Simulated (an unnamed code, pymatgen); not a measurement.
## Powder pattern of AsC2N

Space group P6/mmm (no. 191), a = 3.0662 Å, c = 8.1564 Å.

| site | atom | x | y | z |
| --- | --- | --- | --- | --- |
| 1b | As | 0 | 0 | 1/2 |
| 1a | N | 0 | 0 | 0 |
| 2c | C | 2/3 | 1/3 | 0 |

The structure is made up (other elements in a known structure type) and was relaxed with DFT (PBE) in that symmetry; it need not be stable.

Q: Which lines appear with Cu Kα1 X-rays, λ = 1.54056 Å between 5° and 80°, and how strong are they (lines of intensity 0.1 or more; no thermal factor)?

```csv
2θ (°),d (Å),I,hkl
10.838,8.1564,40.6,001
21.775,4.0782,100.0,002
32.917,2.7188,4.3,003
33.726,2.6554,45.4,100
35.524,2.5249,67.5,101
40.504,2.2253,54.3,102
44.390,2.0391,12.7,004
47.843,1.8997,28.9,103
56.354,1.6313,1.3,005
56.886,1.6173,19.5,104
60.323,1.5331,13.9,110
61.492,1.5067,6.2,111
64.927,1.4350,21.8,112
67.309,1.3899,10.4,105
69.032,1.3594,3.0,006
70.453,1.3354,4.4,113
70.924,1.3277,4.9,200
72.002,1.3104,8.6,201
75.199,1.2625,8.3,202
77.894,1.2254,12.6,114
79.073,1.2100,7.3,106
```

The strongest lines are 002 at 21.77°, 101 at 35.52° and 102 at 40.50°. Calculated with pymatgen: kinematic powder X-ray diffraction, neutral independent atoms without anomalous dispersion, Lorentz-polarisation factor of an unpolarised beam without monochromator.

Intensity goes as |F|² × multiplicity × Lorentz-polarisation factor, with F = Σ f exp(−B s²) × Σ exp 2πi(hx + ky + lz) over the elements, s = sin θ/λ (f in electrons):

| hkl | s (Å⁻¹) | As: f·T × phase sum | N: f·T × phase sum | C: f·T × phase sum | abs F | m | LP | I |
| --- | --- | --- | --- | --- | --- | --- | --- | --- |
| 002 | 0.123 | 29.50 × (1.00) | 5.83 × (1.00) | 4.75 × (2.00) | 44.8 | 2 | 53.2 | 100.0 |
| 102 | 0.225 | 25.31 × (1.00) | 4.19 × (1.00) | 3.24 × (-1.00) | 26.3 | 12 | 14.0 | 54.3 |
| 004 | 0.245 | 24.56 × (1.00) | 3.89 × (1.00) | 3.00 × (2.00) | 34.5 | 2 | 11.4 | 12.7 |

For 002, |F| is 100 % of what all atoms in phase would give; for 102 it is 73 %.

Wall times of the underlying runs (AsC2N), all on 4 threads of Arm Neoverse V2, shared host:

| program | run | level | atoms | k-mesh | cutoff | wall time |
| --- | --- | --- | --- | --- | --- | --- |
| pymatgen | X-ray powder pattern | – | – | – | – | 1.8 s |
| unnamed code | cell relaxation | PBE | 4 | 10×10×4 | 420 eV | 9.3 s |

[Logs are printed without paths, hosts, clocks, repeated set-up lines and the standing remarks that a program may print on its own settings, such as how far it seeks lower states.]

[A formula made up here can match a known compound.]
